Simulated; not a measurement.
# Calculated records

```json
{"subject": "Simulated STM of Cu(100)-(3x1)-Li, hollow site", "lattice_ang": [[7.658, 0.0, 0.0], [0.0, 2.5527, 0.0], [0.0, 0.0, 24.3573]], "atoms": [["Cu", 0.1667, 0.5, 0.349], ["Cu", 0.5, 0.5, 0.349], ["Cu", 0.8333, 0.5, 0.349], ["Cu", 0.0, 0.0, 0.4231], ["Cu", 0.3333, 0.0, 0.4231], ["Cu", 0.6667, 0.0, 0.4231], ["Cu", 0.1667, 0.5, 0.4959], ["Cu", 0.501, 0.5, 0.4961], ["Cu", 0.8323, 0.5, 0.4961], ["Cu", 0.9974, 0.0, 0.5683], ["Cu", 0.336, 0.0, 0.5683], ["Cu", 0.6667, 0.0, 0.569], ["Li", 0.1667, 0.5, 0.6402]], "method": "plane-wave DFT, PBE-D3(BJ), built-in PAW; Tersoff-Hamann images (and 1 further level or step)", "program": "unnamed code", "settings_of_one_run": "cutoff 420 eV, 8×24×1 k-mesh, Fermi-Dirac occupations, smearing width 0.05 eV, surface Cu(100)-(3x1)-Li, hollow site, biases (-0.05, -0.4, -1.2, 0.05, 0.4, 1.2) V, heights (2.5, 4) Å, PAW set soft 2", "cost": "4 runs, 14 min in all on 4 threads of Arm Neoverse V1, shared host (the runs of this entry)", "notes": "The program’s warnings: published levels not confirmed and xc potential rough in thin density. Windows of 0.1 eV or less hold few states of the mesh, so their images are sensitive to sampling. The in-plane cell was held at the value typed in, not relaxed.", "results": {"work_function": "2.97 eV", "filled_states_sample_bias_minus_0p05_v_setpoint_the_mean_density_at_4_a": "corrugation 1.5 Å, highest 1.3 Å off the nearest upper atom (Li)", "filled_states_sample_bias_minus_0p4_v_setpoint_the_mean_density_at_4_a": "corrugation 1.5 Å, highest 1.3 Å off the nearest upper atom (Li)", "filled_states_sample_bias_minus_1p2_v_setpoint_the_mean_density_at_4_a": "corrugation 1.3 Å, highest 1.3 Å off the nearest upper atom (Li)", "empty_states_sample_bias_plus_0p05_v_setpoint_the_mean_density_at_4_a": "corrugation 1.2 Å, highest 1.3 Å off the nearest upper atom (Li)", "empty_states_sample_bias_plus_0p4_v_setpoint_the_mean_density_at_4_a": "corrugation 1.5 Å, highest 1.3 Å off the nearest upper atom (Li)", "empty_states_sample_bias_plus_1p2_v_setpoint_the_mean_density_at_4_a": "corrugation 2.0 Å, highest 1.3 Å off the nearest upper atom (Li)"}}
```

[Logs are printed without paths, hosts, clocks, repeated set-up lines and the standing remarks that a program may print on its own settings, such as how far it seeks lower states.]

[Hosts, paths, dates, database ids (printed as entryN), source tags and the programs' standing remarks are cut or masked in the printed files.]
